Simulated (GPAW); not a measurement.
Entries from a set of simulations; values are calculated unless marked as measured.

## 1T-MnO2 monolayer: simulated STM images

The cell holds 3 atoms: 2 O and 1 Mn. Cell: a = 2.852 Å, b = 2.852 Å, c = 19.958 Å, α = 90.0°, β = 90.0°, γ = 120.0°. Vacuum lies along c.

```
method                                                                           : GPAW, PAW setups; slab in vacuum (and 1 further level or step)
program                                                                          : GPAW 26.7.0
settings of one run                                                              : mode pw, cutoff 500 eV, PBE, k mesh (12, 12), fermi-dirac smearing, smearing width 0.05 eV, nbands 160, dipole on, probe 6.8 Å, height 3 Å, vac 9 Å, STM (-1, 1) V, collinear spin, starting moments 0 4 0 μB
cost                                                                             : 2 runs, 8.7 min in all on 1 thread of Arm Neoverse V2, shared host (the runs of this entry)
notes                                                                            : The levels nearest the Fermi level on the mesh lie 1.10 eV apart, so the slab is gapped there: the smearing puts the Fermi level inside the gap, and from either face the ionisation energy is the work function plus 0.60 eV. Both are Kohn-Sham levels on the mesh, and semilocal gaps are too small, so the affinity tends to come out too large and the ionisation energy too small. The images are of Tersoff-Hamann type: an s-wave tip, no tip-sample forces, heights closer than in a microscope. One magnetic start was tried; another order may lie lower. The layer’s cell and atoms come from the relaxation; spin-orbit coupling and temperature are left out.
work function, both faces (Fermi level placed in the gap by the smearing)        : 7.17 eV
ionisation energy from the upper face (highest filled level on the mesh)         : 7.76 eV
electron affinity from the upper face (lowest empty Kohn-Sham level on the mesh) : 6.66 eV
dipole along the normal                                                          : -5.3e-5 e Å, near the numerical noise
corrugation at -1 V                                                              : 0.254 Å as printed, 0.18 Å or less without short-wave noise
corrugation at 1 V                                                               : 0.238 Å as printed, 0.20 Å or less without short-wave noise
```

At -1 V and 1 V GPAW's map carries short-wave noise, which can't be real at this height: without waves under 1.5 Å it spans 0.18 Å against 0.25 Å printed and 0.20 Å against 0.24 Å printed. The reading below uses the filtered value, which may still be too high. The tip height varies by 0.18 to 0.20 Å over the cell, much the same at every bias tried. Negative sample bias images filled states, positive bias empty ones.

[Logs are printed without paths, hosts, clocks, repeated set-up lines and the standing remarks that a program may print on its own settings, such as how far it seeks lower states.]

[Hosts, paths, dates, database ids (printed as entryN), source tags and the programs' standing remarks are cut or masked in the printed files.]
